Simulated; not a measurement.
# Scatterers in a linear Au chain

Aim: how strongly do single defects scatter electrons in this chain?

Calculated with an electronic-structure code; DFT PBE, plane waves, PAW; relaxation of a chain's period, in the first sound run; inputs show where later runs differ.

### 1. The structure

The cell holds 1 atom: 1 Au. Cell: a = 7.500 Å, b = 7.500 Å, c = 2.530 Å, α = 90.0°, β = 90.0°, γ = 90.0°. Vacuum lies along a and b. The structure's axis is c.

As a file:

```cif
data_structure
_symmetry_space_group_name_H-M 'P 1'
_symmetry_Int_Tables_number 1
_cell_length_a 7.5000
_cell_length_b 7.5000
_cell_length_c 2.5296
_cell_angle_alpha 90.000
_cell_angle_beta 90.000
_cell_angle_gamma 90.000
_cell_volume 142.29
loop_
_atom_site_label
_atom_site_type_symbol
_atom_site_fract_x
_atom_site_fract_y
_atom_site_fract_z
_atom_site_occupancy
Au1 Au 0.50000 0.50000 0.00000 1
```

### 2. The relaxed wire

Band widths follow the bond lengths, so the chain is relaxed first. The atoms and the third cell vector are free; the box across stays fixed as vacuum. Moments are seeded so that a magnetic state can form if it lies lower. A Fermi-Dirac smearing is set since the result may be a metal. The pressure printed is a third of the stress's trace over the whole box, vacuum included; only the stress along the axis is relaxed.

The input, input.yaml:

```yaml
crystal:
  lattice:
    - [7.5, 0.0, 0.0]
    - [0.0, 7.5, 0.0]
    - [0.0, 0.0, 2.5296]
  atoms:
    - { symbol: Au, position: [0.5, 0.5, 0.0], spin: 0.5 }
magnetization:
  spin_polarized: true
kpoints:
  mp_grid: { grid: [1, 1, 32] }
scf:
  occupations: { method: fermi_dirac, width: 0.05 }
hamiltonian:
  xc: pbe
relax:
  cell: { fix: [a, b, alpha, beta, gamma] }
  max_steps: 60
```

Run with:

```console
$ dft run input.yaml --threads 4 --pin off --max-ram 8192MiB --backend cpu --events-out ev --progress --plain --runs-dir out
```

Numbers of over 12 decimals in the logs are rounded to 6 here.

The program printed:

```text
Engine: dft, aarch64-unknown-linux-gnu
Pseudopotentials: kind: paw
Pseudopotential: Au, paw, valence charge 19, recommended cutoff 420 eV (normal), Au.paw
Functional definition: PBE
  parameter kappa = 0.804
  parameter beta = 0.066725
  exchange = pbe_x(kappa = kappa, mu = beta*pi^2/3)
  correlation = pbe_c(beta = beta)
Crystal: 1 atoms, lattice volume = 142.290 Å³
Basis set: ecut = 420 eV, 2777 PW (Γ), exchange–correlation on 108×108×36 points (8 copies of the dense FFT grid, shifted against one another)
Bands: 14, of which v1, the nominal top of the filled ones, is band 10 counted from 1 (9 counted from 0)
Symmetry: 16 space group operations
Space group: P4/mmm (ITA 123), of the structure as read, at distance tolerance 5.2e-5 Å
Magnetic group: BNS 123.339 (UNI 999), of the structure as read, at distance tolerance 5.2e-5 Å
k-points: 17 of 32
Non-local potential: Au, projectors of the file, l = 0: 3, l = 1: 2, l = 2: 2, l = 3: 1
PAW form: soft (Blöchl's): semilocal exchange-correlation on the pseudo side does not see the compensation charge
PAW one-centre angular grid: Au, 590 points (default); XC on 64 Gauss nodes
Initial density: superposition of atomic densities (neutral atoms: chi_scale 0, normalization atom)
Starting moments: Σ|m| = 0.5 μB on 1 of 1 site
Initial wavefunctions: pseudopotential atomic-orbital guess
Functional: x = pbe(κ = 0.804, μ = 0.219515), c = pbe(β = 0.066725)
SCF iter   1: F=—  HF=-13147.974112 eV  |F-HF|=—  |Δ(HF+E_count)|=         —  Δρ=1.48e-2 (↑1.48e-2 ↓8.92e-3)  dr2=6.57e-1  dr2_m=5.57e-2  M=0.253 μB ∫|m|=0.256 μB  β_m=0.30  ethr=3.10e-3  ⟨swp⟩=5.5  Hψ=2482  notcnv=0
preconditioner: auto → LDOS  [metal: Δε(μ)=0.095 eV  Ē_g=7.935 eV  σ=0.050 eV  W_gap=0.42  n_scr=20 (ndim 8)  ℏωp=10.3 eV  f_vac=0.721  D(μ)=1.52/eV (n_scr^D=8)]
spin=Collinear: LDOS preconditioning applied to the charge; magnetization (m = ρ↑ − ρ↓) channel mixes plain (no charge-response kernel on spin).
SCF iter   2: F=—  HF=-13147.871951 eV  |F-HF|=—  |Δ(HF+E_count)|=   1.02e-1  Δρ=9.29e-3 (↑9.29e-3 ↓5.54e-3)  dr2=1.89e-1  dr2_m=3.66e-2  M=0.183 μB ∫|m|=0.198 μB  β_m=0.30  ethr=3.10e-3  ⟨swp⟩=2.0  Hψ=862  notcnv=0  defer=10
preconditioner: auto → Resta (q_TF=auto, 1.951 Å⁻¹)  ε∞=2.6  [insulator: Δε(μ)=0.150 eV  Ē_g=8.141 eV  σ=0.050 eV  W_gap=0.63  n_scr=20 (ndim 8)  ℏωp=10.3 eV  f_vac=0.725  D(μ)=1.09/eV (n_scr^D=4)  ε∞_Penn≈2.6  vacuum switching on, ρ_ref=4.8e-3 e/Å³]
spin=Collinear: Resta preconditioning applied to the charge; magnetization (m = ρ↑ − ρ↓) channel mixes plain (no charge-response kernel on spin).
SCF iter   3: F=—  HF=-13147.831821 eV  |F-HF|=—  |Δ(HF+E_count)|=   4.01e-2  Δρ=5.22e-3 (↑4.21e-3 ↓5.22e-3)  dr2=7.69e-3  dr2_m=2.58e-2  M=0.155 μB ∫|m|=0.157 μB  β_m=0.30  ethr=9.96e-4  ⟨swp⟩=2.1  Hψ=800  notcnv=0  defer=10
SCF iter   4: F=—  HF=-13147.842775 eV  |F-HF|=—  |Δ(HF+E_count)|=   1.10e-2  Δρ=3.61e-3 (↑3.61e-3 ↓3.07e-3)  dr2=6.53e-4  dr2_m=1.44e-2  M=0.144 μB ∫|m|=0.145 μB  β_m=0.30  ethr=4.05e-5  ⟨swp⟩=2.0  Hψ=1083  notcnv=0  defer=10
SCF iter   5: F=—  HF=-13147.844263 eV  |F-HF|=—  |Δ(HF+E_count)|=   1.49e-3  Δρ=2.66e-3 (↑2.55e-3 ↓2.66e-3)  dr2=2.42e-4  dr2_m=8.73e-3  M=0.131 μB ∫|m|=0.132 μB  β_m=0.30  ethr=3.44e-6  ⟨swp⟩=2.6  Hψ=842  notcnv=0  defer=10
SCF iter   6: F=—  HF=-13147.845449 eV  |F-HF|=—  |Δ(HF+E_count)|=   1.19e-3  Δρ=2.04e-3 (↑2.04e-3 ↓1.79e-3)  dr2=1.77e-4  dr2_m=4.78e-3  M=0.126 μB ∫|m|=0.126 μB  β_m=0.30  ethr=1.27e-6  ⟨swp⟩=2.1  Hψ=797  notcnv=0  defer=10
SCF iter   7: F=—  HF=-13147.846045 eV  |F-HF|=—  |Δ(HF+E_count)|=   5.96e-4  Δρ=1.64e-3 (↑1.48e-3 ↓1.64e-3)  dr2=7.27e-5  dr2_m=3.16e-3  M=0.114 μB ∫|m|=0.115 μB  β_m=0.30  ethr=9.31e-7  ⟨swp⟩=2.0  Hψ=657  notcnv=0  defer=10
Mixer restart at iter 7: flushing history
spin-set hold released at iteration 7 (site moments contracting): the magnetisation degrees of freedom join the quasi-Newton model from the next iteration; the mixer history was flushed
SCF iter   8: F=—  HF=-13147.846448 eV  |F-HF|=—  |Δ(HF+E_count)|=   4.03e-4  Δρ=1.26e-3 (↑1.19e-3 ↓1.26e-3)  dr2=1.75e-5  dr2_m=1.94e-3  M=0.108 μB ∫|m|=0.108 μB  β_m=0.63  ethr=3.82e-7  ⟨swp⟩=1.5  Hψ=560  notcnv=0  defer=10
SCF iter   9: F=—  HF=-13147.847312 eV  |F-HF|=—  |Δ(HF+E_count)|=   8.64e-4  Δρ=5.13e-4 (↑2.62e-4 ↓5.13e-4)  dr2=1.32e-4  dr2_m=1.88e-4  M=0.074 μB ∫|m|=0.074 μB  β_m=0.64  ethr=9.23e-8  ⟨swp⟩=2.6  Hψ=965  notcnv=0  defer=10
SCF iter  10: F=—  HF=-13147.847392 eV  |F-HF|=—  |Δ(HF+E_count)|=   8.02e-5  Δρ=2.74e-4 (↑2.74e-4 ↓2.35e-4)  dr2=6.50e-6  dr2_m=8.36e-5  M=0.064 μB ∫|m|=0.065 μB  β_m=0.82  ethr=9.23e-8  ⟨swp⟩=2.1  Hψ=801  notcnv=0  defer=10
SCF iter  11: F=—  HF=-13147.847484 eV  |F-HF|=—  |Δ(HF+E_count)|=   9.23e-5  Δρ=1.93e-4 (↑1.13e-4 ↓1.93e-4)  dr2=1.59e-5  dr2_m=2.93e-5  M=0.044 μB ∫|m|=0.044 μB  β_m=0.91  ethr=3.42e-8  ⟨swp⟩=2.5  Hψ=835  notcnv=0  defer=10
SCF iter  12: F=—  HF=-13147.847556 eV  |F-HF|=—  |Δ(HF+E_count)|=   7.18e-5  Δρ=7.52e-5 (↑7.52e-5 ↓3.74e-5)  dr2=2.08e-6  dr2_m=4.04e-6  M=0.018 μB ∫|m|=0.018 μB  β_m=0.95  ethr=3.42e-8  ⟨swp⟩=2.6  Hψ=874  notcnv=0  defer=10
SCF iter  13: F=—  HF=-13147.847568 eV  |F-HF|=—  |Δ(HF+E_count)|=   1.14e-5  Δρ=3.20e-5 (↑3.20e-5 ↓1.02e-5)  dr2=7.54e-7  dr2_m=5.54e-7  M=0.007 μB ∫|m|=0.007 μB  β_m=0.98  ethr=1.10e-8  ⟨swp⟩=2.1  Hψ=806  notcnv=0  defer=10
SCF iter  14: F=—  HF=-13147.847569 eV  |F-HF|=—  |Δ(HF+E_count)|=   1.67e-6  Δρ=1.78e-6 (↑1.78e-6 ↓1.63e-6)  dr2=1.40e-8  dr2_m=1.68e-10  M=-0.000 μB ∫|m|=0.000 μB  β_m=0.99  ethr=5.26e-10  ⟨swp⟩=3.0  Hψ=1910  notcnv=0
SCF iter  15: F=—  HF=-13147.847569 eV  |F-HF|=—  |Δ(HF+E_count)|=   1.12e-8  Δρ=2.06e-6 (↑2.06e-6 ↓9.02e-7)  dr2=2.19e-9  dr2_m=2.68e-9  M=-0.000 μB ∫|m|=0.000 μB  β_m=0.93  ethr=7.35e-11  ⟨swp⟩=3.8  Hψ=1336  notcnv=0
SCF iter  16: F=—  HF=-13147.847569 eV  |F-HF|=—  |Δ(HF+E_count)|=   7.72e-9  Δρ=7.90e-7 (↑7.90e-7 ↓2.76e-7)  dr2=4.71e-10  dr2_m=3.34e-10  M=-0.000 μB ∫|m|=0.000 μB  β_m=0.97  ethr=1.15e-11  ⟨swp⟩=3.2  Hψ=1263  notcnv=0
SCF iter  17: F=-13147.847569 eV  HF=-13147.847569 eV  |F-HF|=1.82e-12  |Δ(HF+E_count)|=   1.06e-9  Δρ=1.07e-7 (↑1.07e-7 ↓4.08e-8)  dr2=9.50e-12  dr2_m=6.17e-12  M=-0.000 μB ∫|m|=0.000 μB  ethr=2.48e-12  ⟨swp⟩=3.0  Hψ=1138  notcnv=0
[...]
iter 6 did not close the SCF: its close was put off for a magnetic moment that had not settled (scf_convergence_deferred on its scf_iter line)
SCF iter   6: F=-13147.858037 eV  HF=-13147.858037 eV  |F-HF|=1.00e-9  |Δ(HF+E_count)|=   1.19e-8  Δρ=1.32e-6 (↑1.32e-6 ↓1.18e-6)  dr2=1.66e-10  dr2_m=1.98e-9  M=-0.000 μB ∫|m|=0.000 μB  β_m=0.92  ethr=9.80e-12  ⟨swp⟩=1.3  Hψ=1395  notcnv=0
SCF iter   7: F=-13147.858037 eV  HF=-13147.858037 eV  |F-HF|=1.04e-9  |Δ(HF+E_count)|=   3.73e-9  Δρ=3.90e-7 (↑3.83e-7 ↓3.90e-7)  dr2=9.17e-10  dr2_m=2.26e-12  M=-0.000 μB ∫|m|=0.000 μB  ethr=1.00e-12  ⟨swp⟩=1.0  Hψ=1565  notcnv=0
the starting moments were not kept: the SCF closed with an absolute magnetisation of 1.7e-6 μB, where they sum to 0.5 μB in size (1 site). That is at most 0.1 of that sum. Measured as dr2_m measures the in/out step, that magnetisation stands 1.9e-12 eV from none, at or under the dr2_threshold of 6.5e-8 eV: it is no larger than a step whose dr2_m would equal this threshold.
SCF 3 converged in 7 iterations: F = -13147.858037 eV  dr2 = 9.17e-10
relax step   3: F+E_penalty+E_count = -13147.85803720 eV  Δ(F+E_penalty+E_count) = -1.914e-4 eV  max|allowed force component| = 0.000e0 eV/Å  Δτ_max = 0.0000 Å  P = -0.053 GPa  Ω = 145.202 Å³  energy of the carried Pulay correction = -1.896e-4 eV  fix = [a, b, alpha, beta, gamma]  reactions: a -0.088, b -0.088 GPa  (7 SCF iters, dr2 threshold 6.49e-8 eV, accepted)
Initial wavefunctions: pseudopotential atomic-orbital guess (no wavefunctions were taken with the density)
iter 1 solved again at ethr=4.31e-7 eV; its pass at ethr=3.10e-3 eV (dr2=8.19e-5 eV) is discarded
SCF iter   1: F=—  HF=-13147.857285 eV  |F-HF|=—  |Δ(HF+E_count)|=         —  Δρ=4.42e-5 (↑4.42e-5 ↓4.41e-5)  dr2=6.79e-7  dr2_m=2.14e-12  M=-0.000 μB ∫|m|=0.000 μB  β_m=0.30  ethr=4.31e-7  ⟨swp⟩=3.0  Hψ=3906  notcnv=0
preconditioner: auto → LDOS  [metal: Δε(μ)=0.105 eV  Ē_g=8.262 eV  σ=0.050 eV  W_gap=0.48  n_scr=20 (ndim 8)  ℏωp=10.2 eV  f_vac=0.725  D(μ)=1.82/eV (n_scr^D=8)]
spin=Collinear: LDOS preconditioning applied to the charge; magnetization (m = ρ↑ − ρ↓) channel mixes plain (no charge-response kernel on spin).
SCF iter   2: F=—  HF=-13147.857679 eV  |F-HF|=—  |Δ(HF+E_count)|=   3.94e-4  Δρ=3.08e-5 (↑3.08e-5 ↓3.07e-5)  dr2=2.29e-7  dr2_m=1.29e-12  M=-0.000 μB ∫|m|=0.000 μB  β_m=0.52  ethr=3.58e-9  ⟨swp⟩=2.1  Hψ=662  notcnv=0
SCF iter   3: F=—  HF=-13147.858133 eV  |F-HF|=—  |Δ(HF+E_count)|=   4.54e-4  Δρ=7.44e-6 (↑7.44e-6 ↓7.43e-6)  dr2=6.57e-8  dr2_m=2.33e-13  M=-0.000 μB ∫|m|=0.000 μB  β_m=0.76  ethr=1.20e-9  ⟨swp⟩=3.1  Hψ=932  notcnv=0
SCF iter   4: F=—  HF=-13147.858183 eV  |F-HF|=—  |Δ(HF+E_count)|=   5.04e-5  Δρ=1.88e-6 (↑1.88e-6 ↓1.87e-6)  dr2=9.13e-9  dr2_m=9.18e-14  M=-0.000 μB ∫|m|=0.000 μB  β_m=0.79  ethr=3.46e-10  ⟨swp⟩=2.9  Hψ=904  notcnv=0
SCF iter   5: F=—  HF=-13147.858192 eV  |F-HF|=—  |Δ(HF+E_count)|=   9.24e-6  Δρ=3.62e-7 (↑3.54e-7 ↓3.62e-7)  dr2=1.30e-9  dr2_m=5.32e-14  M=-0.000 μB ∫|m|=0.000 μB  β_m=0.89  ethr=4.81e-11  ⟨swp⟩=2.6  Hψ=684  notcnv=0
SCF iter   6: F=—  HF=-13147.858192 eV  |F-HF|=—  |Δ(HF+E_count)|=   1.24e-7  Δρ=7.17e-8 (↑7.17e-8 ↓7.16e-8)  dr2=2.64e-11  dr2_m=2.76e-14  M=-0.000 μB ∫|m|=0.000 μB  β_m=0.89  ethr=6.82e-12  ⟨swp⟩=2.5  Hψ=654  notcnv=0
SCF iter   7: F=—  HF=-13147.858206 eV  |F-HF|=—  |Δ(HF+E_count)|=   1.36e-5  Δρ=3.11e-7 (↑3.06e-7 ↓3.11e-7)  dr2=1.95e-9  dr2_m=1.53e-14  M=-0.000 μB ∫|m|=0.000 μB  β_m=0.89  ethr=1.00e-12  ⟨swp⟩=8.5  Hψ=2294  notcnv=0
SCF iter   8: F=—  HF=-13147.858206 eV  |F-HF|=—  |Δ(HF+E_count)|=  2.36e-10  Δρ=3.15e-7 (↑3.10e-7 ↓3.15e-7)  dr2=2.01e-9  dr2_m=1.33e-14  M=-0.000 μB ∫|m|=0.000 μB  β_m=0.68  ethr=1.00e-12  ⟨swp⟩=1.3  Hψ=486  notcnv=0
SCF iter   9: F=—  HF=-13147.858206 eV  |F-HF|=—  |Δ(HF+E_count)|=   1.84e-9  Δρ=4.00e-7 (↑3.95e-7 ↓4.00e-7)  dr2=3.29e-9  dr2_m=9.87e-15  M=-0.000 μB ∫|m|=0.000 μB  β_m=0.47  ethr=1.00e-12  ⟨swp⟩=2.0  Hψ=584  notcnv=0
SCF iter  10: F=—  HF=-13147.858206 eV  |F-HF|=—  |Δ(HF+E_count)|=   3.75e-9  Δρ=1.72e-7 (↑1.65e-7 ↓1.72e-7)  dr2=5.90e-10  dr2_m=2.25e-14  M=-0.000 μB ∫|m|=0.000 μB  β_m=0.46  ethr=1.00e-12  ⟨swp⟩=2.1  Hψ=670  notcnv=0
SCF iter  11: F=-13147.858206 eV  HF=-13147.858206 eV  |F-HF|=9.09e-12  |Δ(HF+E_count)|=   1.27e-9  Δρ=1.51e-8 (↑1.51e-8 ↓1.09e-8)  dr2=7.90e-13  dr2_m=2.60e-14  M=-0.000 μB ∫|m|=0.000 μB  ethr=1.00e-12  ⟨swp⟩=4.2  Hψ=2098  notcnv=0
the starting moments were not kept: the SCF closed with an absolute magnetisation of 5.8e-7 μB, where they sum to 0.5 μB in size (1 site). That is at most 0.1 of that sum. Measured as dr2_m measures the in/out step, that magnetisation stands 2.2e-13 eV from none, at or under the dr2_threshold of 1.0e-11 eV: it is no larger than a step whose dr2_m would equal this threshold.
SCF 4 converged in 11 iterations: F = -13147.858206 eV  dr2 = 7.90e-13
relax step   4: F+E_penalty+E_count = -13147.85820603 eV  Δ(F+E_penalty+E_count) = -1.688e-4 eV  max|allowed force component| = 0.000e0 eV/Å  Δτ_max = 0.0000 Å  P = -0.054 GPa  Ω = 145.202 Å³  fix = [a, b, alpha, beta, gamma]  reactions: a -0.089, b -0.089 GPa  stress off target by 1.48e-2 GPa on what of the cell is left free  SCF on the basis re-selected at this cell (its energy is not comparable with the rows above)  (11 SCF iters)
basis re-selected at this cell: Δ(F+E_penalty+E_count) = -1.688e-4 eV, ΔP = -0.001 GPa vs the last step (what re-selecting the basis moved, of the pressure what is left beyond the Pulay correction that the steps carried, after the strain that the cell walked since its last selection, with what the two solves' SCF thresholds leave and, on support functions, any second-order correction that the steps lacked; it is no measure of the basis error at this ecutwfc). This SCF's stress stands 1.48e-2 GPa from its target on what of the cell is left free (relax.cell.stress_tol is 5.00e-2 GPa) and its largest allowed force component is 0.00e0 eV/Å (relax.f_tol is 1.00e-2 eV/Å): [rest of the remark cut]
SCF converged after 11 iterations
Magnetization: -0.0000 μB (9.5000 up, 9.5000 down)
Absolute magnetization: 0.0000 μB (∫|ρ↑−ρ↓|, with the PAW one-centre terms)
Spin contamination: 0.0000 ħ² per cell (⟨S²⟩ above its minimum at these occupations)
Per-site moments (μB) at R_I (Å): [(-5.342034957969225e-7, 1.064812)]
Free energy (F): -13147.858206 eV
Harris-Foulkes:  -13147.858206 eV  (|F-HF|=9.09e-12)
Internal energy: -13147.843030 eV  (E = F + TS)
E sigma→0 (E₀):  -13147.850618 eV
Entropy (-TS):   -0.015176 eV (-15.176 meV/atom)
Fermi energy:    -3.448506 eV
--- Per-component energies (eV) ---
  E_band       = -614.321973
  E_kinetic    = 605.894812
  E_local      = -5681.251274  (includes V_loc(G=0)·N_el)
  E_nonlocal   = 75.168273
  E_hartree    = 2511.116531
  E_xc         = -226.029105
  E_vxc        = -272.226662  (∫ρ·V_xc dr)
  E_paw        = -9708.031049  (= ΣΔE_a)
  E_vpaw       = -364.141559  (= ΣTr[D̂ρ^β])
  E_aug_tail   = 0.001445  (compensation charges beyond the density's cutoff)
  E_ewald      = -724.712662
  E_smearing   = -0.015176  (= −TS)
  E_closure    = 0.000000  (closes the sum)
  Σ components = -13147.858206   (vs F -13147.858206, Δ=0.00e0)
--- Forces (eV/Å), atoms counted from 1 ---
  atom   1  Au     0.00000000     0.00000000     0.00000000
  max |Σ_I F_I| component: 2.27e-28 eV/Å
--- Stress (GPa, compression-positive) ---
       -0.088906       0.000000       0.000000
        0.000000      -0.088906       0.000000
        0.000000       0.000000       0.014783
  P = ⅓ Tr σ = -0.0543 GPa (-0.543 kbar)
--- Relaxed structure (3 steps of the walk, 3 accepted, 1 SCFs on fresh bases) ---
  F+E_penalty+E_count = -13147.85820603 eV   max|allowed force component| = 0.000e0 eV/Å   (the final SCF, on the basis selected at the relaxed cell)
  cell:  # Å, volume = 145.2016 Å³
    - [7.5, 0.0, 0.0]
    - [0.0, 7.5, 0.0]
    - [0.0, 0.0, 2.581361]
  atoms:
    - { symbol: Au, position: [0.5, 0.5, 0.0] }
```

Run time: 5.1 s. Hardware: 4 threads of Arm Neoverse V2, shared host; peak memory 0.39 GiB; 19 s of CPU time.

The steps of the relaxation:

```
step  energy less that of the first step (eV)  largest force component (eV/Å)  pressure (GPa)  volume (Å³)
   1                                   0.0000                          0.0000            0.34       142.29
   2                                  -0.0103                          0.0000           -0.01       144.81
   3                                  -0.0105                          0.0000           -0.05       145.20
  4*                                  -0.0106                          0.0000           -0.05       145.20
```

Relaxation steps marked * repeat the geometry before them on a plane-wave basis chosen anew for their cell, so energy and pressure can jump there.

| cell as run | before | after | change |
| --- | --- | --- | --- |
| c (Å) | 2.530 | 2.581 | +2.0 % |

Final coordinates:

```
Au
1.0
     7.50000    0.00000    0.00000
     0.00000    7.50000    0.00000
     0.00000    0.00000    2.58136
Au
1
Direct
  0.50000 0.50000 0.00000
```

This step gave:

```
energy at zero smearing    : -13147.8506 eV
cell length along the wire : 2.581 Å
```

The cell's length comes to 2.581 Å with no moment.

(Part 1 of 5 ends here.)

[Logs are printed without paths, hosts, clocks, repeated set-up lines and the standing remarks that a program may print on its own settings, such as how far it seeks lower states.]

[Hosts, paths, dates, database ids (printed as entryN), source tags and the programs' standing remarks are cut or masked in the printed files.]
